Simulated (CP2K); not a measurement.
## NEXAFS of methyl isothiocyanate from linear-response TDDFT

Where do the core excitations of methyl isothiocyanate lie (C K edge), and which settings decide that?

Program: CP2K 2026.2. Level of theory: linear-response TDDFT with core-valence separation, all-electron GAPW. Results are calculated unless marked as measured.

## (1) The starting structure

Bond lengths: C1–N2 1.464 Å, N2–C3 1.174 Å, C3–S4 1.798 Å, C1–H5 1.096 Å, C1–H6 1.095 Å, C1–H7 1.096 Å. Angles: C1–N2–C3 114.2°, N2–C1–H5 111.6°, N2–C1–H6 109.0°, N2–C1–H7 111.6°, H5–C1–H6 107.6°, H5–C1–H7 109.2°, H6–C1–H7 107.6°, N2–C3–S4 180.0°.

## (2) Geometry

The start structure is a rough guess, built from the bonding pattern.

run.inp reads:

```
&GLOBAL
  PROJECT mol
  RUN_TYPE GEO_OPT
  PRINT_LEVEL LOW
  PREFERRED_DIAG_LIBRARY SCALAPACK
&END GLOBAL
&MOTION
  &GEO_OPT
    OPTIMIZER BFGS
    MAX_ITER 60
    MAX_FORCE 6.0E-4
    MAX_DR 6.0E-3
    RMS_DR 3.0E-3
  &END GEO_OPT
&END MOTION
&FORCE_EVAL
  &DFT
    BASIS_SET_FILE_NAME BASIS_MOLOPT_UZH
    POTENTIAL_FILE_NAME POTENTIAL_UZH
    CHARGE 0
    &MGRID
      CUTOFF 320
      REL_CUTOFF 40
    &END MGRID
    &SCF
      EPS_SCF 1.0E-6
      MAX_SCF 60
    &END SCF
    &XC
      &XC_FUNCTIONAL PBE
      &END XC_FUNCTIONAL
    &END XC
  &END DFT
  &SUBSYS
    &CELL
      ABC 12 12 12
      PERIODIC XYZ
    &END CELL
    &TOPOLOGY
      &CENTER_COORDINATES
      &END CENTER_COORDINATES
    &END TOPOLOGY
    &COORD
      C    -0.882200    0.014200    0.004200
      N     0.299100    0.877900    0.035400
      C     1.319000    0.297800    0.007000
      S     2.882300   -0.590000   -0.036500
      H    -0.922200   -0.581900   -0.915200
      H    -1.781200    0.638400    0.034000
      H    -0.914900   -0.656400    0.871100
    &END COORD
    &KIND C
      BASIS_SET TZV2P-MOLOPT-PBE-GTH-q4
      POTENTIAL GTH-PBE-q4
    &END KIND
    &KIND N
      BASIS_SET TZV2P-MOLOPT-PBE-GTH-q5
      POTENTIAL GTH-PBE-q5
    &END KIND
    &KIND S
      BASIS_SET TZV2P-MOLOPT-PBE-GTH-q6
      POTENTIAL GTH-PBE-q6
    &END KIND
    &KIND H
      BASIS_SET TZV2P-MOLOPT-PBE-GTH-q1
      POTENTIAL GTH-PBE-q1
    &END KIND
  &END SUBSYS
&END FORCE_EVAL
```

Command:

```console
$ OMP_NUM_THREADS=2 cp2k.psmp -i run.inp -o run.out
```

Numbers of over 12 decimals in the logs are rounded to 6 here.

Log:

```text
 [... set-up and first SCF ...]
    27 DIIS/Diag.  0.24E-06    0.9     0.00000017       -33.2506360296 -3.79E-11
  *** SCF run converged in    27 steps ***
  Electronic density on regular grids:        -22.0000000000        0.0000000000
  Core density on regular grids:               21.9999999983       -0.0000000017
  Total charge density on r-space grids:       -0.0000000017
  Total charge density g-space grids:          -0.0000000017
  Overlap energy of the core charge distribution:               5.47803e-06
[...]
Total charge density on r-space grids:       -0.0000000016
  Total charge density g-space grids:          -0.0000000016
  Overlap energy of the core charge distribution:               3.43654e-06
  Self energy of the core charge distribution:                -79.902789
  Core Hamiltonian energy:                                     22.455413
  Hartree energy:                                              33.417674
  Exchange-correlation energy:                                 -9.263216
  Total energy:                                               -33.292914
 ENERGY| Total FORCE_EVAL ( QS ) energy [hartree]            -33.292914
```

Elapsed: 3.4 min, on 2 threads of Arm Neoverse V2, shared host; peak memory 0.97 GiB; 5.8 min of CPU time.

The optimisation converged. Bond lengths (Å): C1–N2 1.427, N2–C3 1.201, C3–S4 1.584, C–H 1.097 to 1.100.

## (3) C K edge, PBEh(45%), aug-cc-pVDZ

One atom of each bonding pattern is excited: C1 (bonded to N and 3 H) and C3 (bonded to N and S).

run.inp reads:

```
&GLOBAL
  PROJECT mol
  RUN_TYPE ENERGY
  PRINT_LEVEL LOW
  PREFERRED_DIAG_LIBRARY SCALAPACK
&END GLOBAL
&FORCE_EVAL
  &DFT
    BASIS_SET_FILE_NAME EMSL_BASIS_SETS
    POTENTIAL_FILE_NAME POTENTIAL
    AUTO_BASIS RI_XAS MEDIUM
    CHARGE 0
    &MGRID
      CUTOFF 300
      REL_CUTOFF 50
      NGRIDS 5
    &END MGRID
    &QS
      METHOD GAPW
    &END QS
    &POISSON
      PERIODIC NONE
      PSOLVER WAVELET
    &END POISSON
    &SCF
      SCF_GUESS ATOMIC
      EPS_SCF 1.0E-07
      MAX_SCF 60
    &END SCF
    &XC
      &XC_FUNCTIONAL
        &HYB_GGA_XC_PBEH
          _BETA 0.45
        &END HYB_GGA_XC_PBEH
      &END XC_FUNCTIONAL
      &HF
        FRACTION 0.45
        &MEMORY
          MAX_MEMORY 3000
        &END MEMORY
      &END HF
    &END XC
    &XAS_TDP
      &DONOR_STATES
        DEFINE_EXCITED BY_INDEX
        ATOM_LIST 1 3
        STATE_TYPES 1s 1s
        N_SEARCH 8
        LOCALIZE
      &END DONOR_STATES
      TAMM_DANCOFF T
      N_EXCITED 30
      GRID C 150 200
      &KERNEL
        RI_REGION 3
        &XC_FUNCTIONAL
          &HYB_GGA_XC_PBEH
            _BETA 0.45
          &END HYB_GGA_XC_PBEH
        &END XC_FUNCTIONAL
        &EXACT_EXCHANGE
          FRACTION 0.45
        &END EXACT_EXCHANGE
      &END KERNEL
    &END XAS_TDP
    &LOCALIZE
    &END LOCALIZE
  &END DFT
  &SUBSYS
    &CELL
      ABC 13 13 13
      PERIODIC NONE
    &END CELL
    &TOPOLOGY
      &CENTER_COORDINATES
      &END CENTER_COORDINATES
    &END TOPOLOGY
    &COORD
      C    -0.984924   -0.024201    0.004653
      N     0.375463    0.408215    0.015422
      C     1.544204    0.130458   -0.002544
      S     3.109377   -0.109808   -0.022142
      H    -1.201615   -0.589774   -0.913369
      H    -1.648932    0.847851    0.042748
      H    -1.193573   -0.662740    0.875233
    &END COORD
    &KIND C
      BASIS_SET aug-cc-pVDZ
      POTENTIAL ALL
    &END KIND
    &KIND N
      BASIS_SET aug-cc-pVDZ
      POTENTIAL ALL
    &END KIND
    &KIND S
      BASIS_SET aug-cc-pVDZ
      POTENTIAL ALL
    &END KIND
    &KIND H
      BASIS_SET aug-cc-pVDZ
      POTENTIAL ALL
    &END KIND
  &END SUBSYS
&END FORCE_EVAL
```

Log:

```text
[banner, memory and clock lines left out]
 [... set-up lines ...]
 [... banner ...]
 TOTAL NUMBERS AND MAXIMUM NUMBERS
  Total number of            - Atomic kinds:                                   4
                             - Atoms:                                          7
                             - Shell sets:                                    47
                             - Shells:                                        53
                             - Primitive Cartesian functions:                 96
                             - Cartesian basis functions:                    131
                             - Spherical basis functions:                    123
  Maximum angular momentum of the orbital basis functions:                     2
 SCF PARAMETERS         Density guess:                                    ATOMIC
                        max_scf:                                              60
                        max_scf_history:                                       0
                        max_diis:                                              4
                        eps_scf:                                        1.00E-07
                        eps_scf_history:                                0.00E+00
                        eps_diis:                                       1.00E-01
                        eps_eigval:                                     1.00E-05
                        level_shift [a.u.]:                             0.000000
                        Mixing method:                           DIRECT_P_MIXING
                        No outer SCF
 Extrapolation method: initial_guess
 Number of electrons:                                                         38
 Number of occupied orbitals:                                                 19
 Number of molecular orbitals:                                                19
 Number of orbital functions:                                                123
 Number of independent orbital functions:                                    123
 SCF WAVEFUNCTION OPTIMIZATION
  Step     Update method      Time    Convergence         Total energy    Change
     1 P_Mix/Diag. 0.40E+00    7.0     0.51793496      -531.6112701423 -5.32E+02
     2 P_Mix/Diag. 0.40E+00    1.8     0.31760052      -531.1293620914  4.82E-01
     3 P_Mix/Diag. 0.40E+00    1.8     0.19362329      -530.9143905987  2.15E-01
     4 P_Mix/Diag. 0.40E+00    1.8     0.11761271      -530.8128567243  1.02E-01
     5 P_Mix/Diag. 0.40E+00    1.8     0.07143772      -530.7620857582  5.08E-02
     6 DIIS/Diag.  0.38E-02    1.8     0.04431375      -530.7353807759  2.67E-02
     7 DIIS/Diag.  0.12E-02    1.8     0.00142644      -530.7008933901  3.45E-02
     8 DIIS/Diag.  0.90E-03    1.8     0.00048389      -530.7008945602 -1.17E-06
     9 DIIS/Diag.  0.88E-03    1.8     0.00032248      -530.7008947475 -1.87E-07
    10 DIIS/Diag.  0.14E-03    1.8     0.00009716      -530.7008951722 -4.25E-07
    11 DIIS/Diag.  0.48E-04    1.8     0.00003458      -530.7008951971 -2.49E-08
    12 DIIS/Diag.  0.25E-04    1.9     0.00000904      -530.7008951992 -2.04E-09
    13 DIIS/Diag.  0.80E-05    1.9     0.00000468      -530.7008951994 -2.45E-10
    14 DIIS/Diag.  0.59E-05    1.9     0.00000427      -530.7008951994 -3.93E-11
    15 DIIS/Diag.  0.15E-05    2.0     0.00000079      -530.7008951995 -4.14E-11
    16 DIIS/Diag.  0.76E-06    1.9     0.00000042      -530.7008951995 -4.55E-13
    17 DIIS/Diag.  0.35E-06    1.9     0.00000013      -530.7008951995 -6.82E-13
    18 DIIS/Diag.  0.26E-06    1.9     0.00000008      -530.7008951995 -3.41E-13
  *** SCF run converged in    18 steps ***
  Electronic density on regular grids:        -25.4685345129       12.5314654871
  Core density on regular grids:               38.0000000000       -0.0000000000
  Hard and soft densities (Lebedev):         -130.0480086527     -117.5165429260
  Total Rho_soft + Rho1_hard - Rho1_soft      -38.0000002396
  Total charge density (r-space):              -0.0000002396
  Total Rho_soft + Rho0_soft (g-space):        -0.0000001039
  Overlap energy of the core charge distribution:               1.35314e-05
  Self energy of the core charge distribution:               -282.199984
  Core Hamiltonian energy:                                   -249.083572
  Hartree energy:                                              87.576741
  Exchange-correlation energy:                                 -7.273756
  Hartree-Fock Exchange energy:                               -19.349934
  GAPW| Exc from hard and soft atomic rho1:                   -17.625331
  GAPW| local Eh = 1 center integrals:                        -42.745073
  Total energy:                                              -530.700895
  !===========================================================================!
  !                              XAS TDP                                      !
  !    Starting TDDFPT driven X-rays absorption spectroscopy calculations     !
  !===========================================================================!
  # Create and initialize the XAS_TDP environment
 LOCALIZE| The spread relative to a set of orbitals is computed
 LOCALIZE| Orbitals to be localized: Those with index between          1 and        8
 LOCALIZE| Spread defined by the Berry phase operator
 LOCALIZE| Optimal unitary transformation generated by Jacobi algorithm
  XAS_TDP| Reference calculation: Restricted Closed-Shell Kohn-Sham
  XAS_TDP| Tamm-Dancoff Approximation (TDA): On
  XAS_TDP| Transition Dipole Representation: VELOCITY
  XAS_TDP| EPS_PGF_XAS: 1.0E-05 (= EPS_PGF_ORB)
  XAS_TDP| EPS_FILTER: 1.0E-10
  XAS_TDP| Radial Grid(s) Info: Kind,  na,  nr
                                   C, 150, 200
  XAS_TDP| RI Region's Radius:  3.00 Ang
  XAS_TDP| XC Kernel Functional(s) used for the kernel:
 [... set-up lines ...]
  XAS_TDP| Exact Exchange Kernel: Yes
  EXACT_EXCHANGE| Scale: 0.450
  EXACT_EXCHANGE| Potential : Coulomb
  EXACT_EXCHANGE| EPS_SCREENING: 1.0E-08
  XAS_TDP| Overlap matrix occupation:  1.00
  # Localizing core orbitals for better identification
    Spread Functional     sum_in -w_i ln(|z_in|^2)    sum_in w_i(1-|z_in|^2)
                          sum_in w_i(1-|z_in|^2)/n
    Initial Spread (Berry) :                 1.2831375794        1.2795406765
                                             0.1599425846
    Localization by iterative Jacobi rotation
    Localization  for spin   1 converged in   3544 iterations
    Spread Functional     sum_in -w_i ln(|z_in|^2)    sum_in w_i(1-|z_in|^2)
                          sum_in w_i(1-|z_in|^2)/n
    Total Spread (Berry) :                   1.0745710112        1.0725733845
                                             0.1340716731
  # Diagonalize localized MOs wrt the KS matrix in the subspace of each excited
    atom for better donor state identification.
  # Assign the relevant subset of the    8  lowest energy MOs to excited atoms
                    Associated    Associated        Distance to   MO spread (Ang^2)
  Spin  MO index    atom index     atom kind    MO center (Ang)   -w_i ln(|z_ij|^2)
     1         3             3             C          1.200E-04           2.755E-02
     1         4             1             C          1.063E-04           2.756E-02
  # Integrating the xc kernel on the atomic grids ...
      Excited atom, natoms in RI_REGION:
                 1                    6
                 3                    6
  # Computing the RI 3-center Coulomb integrals ...
  # Computing the RI 3-center Exchange integrals for batch    1(/   1) of 2 atoms of kind: C
  # Start of calculations for donor state of type 1s for atom   1 of kind C
    The following localized MO(s) have been associated with the donor state(s)
    based on the overlap with the components of a minimal STO basis:
                                             Spin   MO index     overlap(sum)
                                                1          4          0.99506
    The next best overlap for spin 1 is 0.00000 for MO with index    1
    Mulliken population analysis retricted to the associated MO(s) yields:
                                                  Spin  MO index     charge
                                                     1         4      0.995
    Calculations done:
    First singlet XAS excitation energy (eV):                284.601554
  # Start of calculations for donor state of type 1s for atom   3 of kind C
    The following localized MO(s) have been associated with the donor state(s)
    based on the overlap with the components of a minimal STO basis:
                                             Spin   MO index     overlap(sum)
                                                1          3          1.00044
    The next best overlap for spin 1 is 0.00000 for MO with index    1
    Mulliken population analysis retricted to the associated MO(s) yields:
                                                  Spin  MO index     charge
                                                     1         3      1.001
    Calculations done:
    First singlet XAS excitation energy (eV):                283.053094
  !===========================================================================!
  !     End of TDDFPT driven X-rays absorption spectroscopy calculations      !
  !===========================================================================!
 ENERGY| Total FORCE_EVAL ( QS ) energy [hartree]           -530.700895
```

Elapsed: 46 s, on 2 threads; peak memory 1.4 GiB.

123 basis functions. The leading line of an atom is its first one with 35 % of the strongest within 2.5 eV of its lowest line over the strength cut. The first lines with a strength over 0.0015, states within 0.01 eV together:

```
                    atom  energy (eV)  states  strength, one atom
C1 (bonded to N and 3 H)       284.60       1              0.0161
                               285.33       1              0.0160
                               285.44       1              0.0108
                               286.10       1              0.0261
                               286.53       1              0.0039
                               286.61       1              0.0140
                               287.75       1              0.0054
  C3 (bonded to N and S)       283.05       1              0.0675
                               283.67       1              0.0666
                               287.94       1              0.0030
                               288.58       1              0.0074
                               290.78       1              0.0023
                               291.06       1              0.0034
                               291.94       1              0.0026
```

On this uncorrected scale the thresholds (GW2X ionisation energy less its shift, from the run below) lie at C1 287.8 and C3 289.3 eV; lines above them are discretised continuum.

Broadened with Gaussians of full width 0.5 eV, alike atoms added (oscillator strength per eV; rows of zeros left out):

```
E (eV)    sum     C1     C3
282.50  0.004  0.000  0.004
282.75  0.046  0.000  0.046
283.00  0.124  0.000  0.124
283.25  0.101  0.000  0.101
283.50  0.105  0.000  0.105
283.75  0.117  0.000  0.117
284.00  0.037  0.001  0.037
284.25  0.011  0.008  0.003
284.50  0.027  0.027  0.000
284.75  0.025  0.025  0.000
285.00  0.017  0.017  0.000
285.25  0.042  0.042  0.000
285.50  0.042  0.042  0.000
285.75  0.024  0.024  0.000
286.00  0.046  0.046  0.000
286.25  0.047  0.047  0.000
286.50  0.038  0.038  0.000
286.75  0.026  0.026  0.000
287.00  0.006  0.006  0.001
287.25  0.003  0.001  0.002
287.50  0.008  0.006  0.002
287.75  0.020  0.016  0.004
288.00  0.031  0.025  0.006
288.25  0.040  0.033  0.007
288.50  0.050  0.035  0.015
288.75  0.072  0.060  0.012
289.00  0.061  0.059  0.003
289.25  0.024  0.023  0.000
289.50  0.012  0.011  0.001
289.75  0.006  0.005  0.001
290.00  0.006  0.005  0.001
290.25  0.012  0.010  0.002
290.50  0.011  0.007  0.005
290.75  0.011  0.002  0.010
291.00  0.014  0.003  0.011
291.25  0.009  0.004  0.005
291.50  0.003  0.002  0.001
291.75  0.004  0.001  0.004
292.00  0.013  0.002  0.011
292.25  0.035  0.011  0.024
292.50  0.046  0.023  0.023
292.75  0.021  0.015  0.006
293.00  0.005  0.003  0.001
293.25  0.003  0.002  0.001
293.50  0.012  0.011  0.001
293.75  0.030  0.029  0.001
294.00  0.029  0.025  0.004
```

(Part 1 of 2 ends here.)

[Banner, clock and machine lines of the logs are left out without a mark of their own.]

[Logs are printed without paths, hosts, clocks, repeated set-up lines and the standing remarks that a program may print on its own settings, such as how far it seeks lower states.]

[Hosts, paths, dates, database ids (printed as entryN), source tags and the programs' standing remarks are cut or masked in the printed files.]
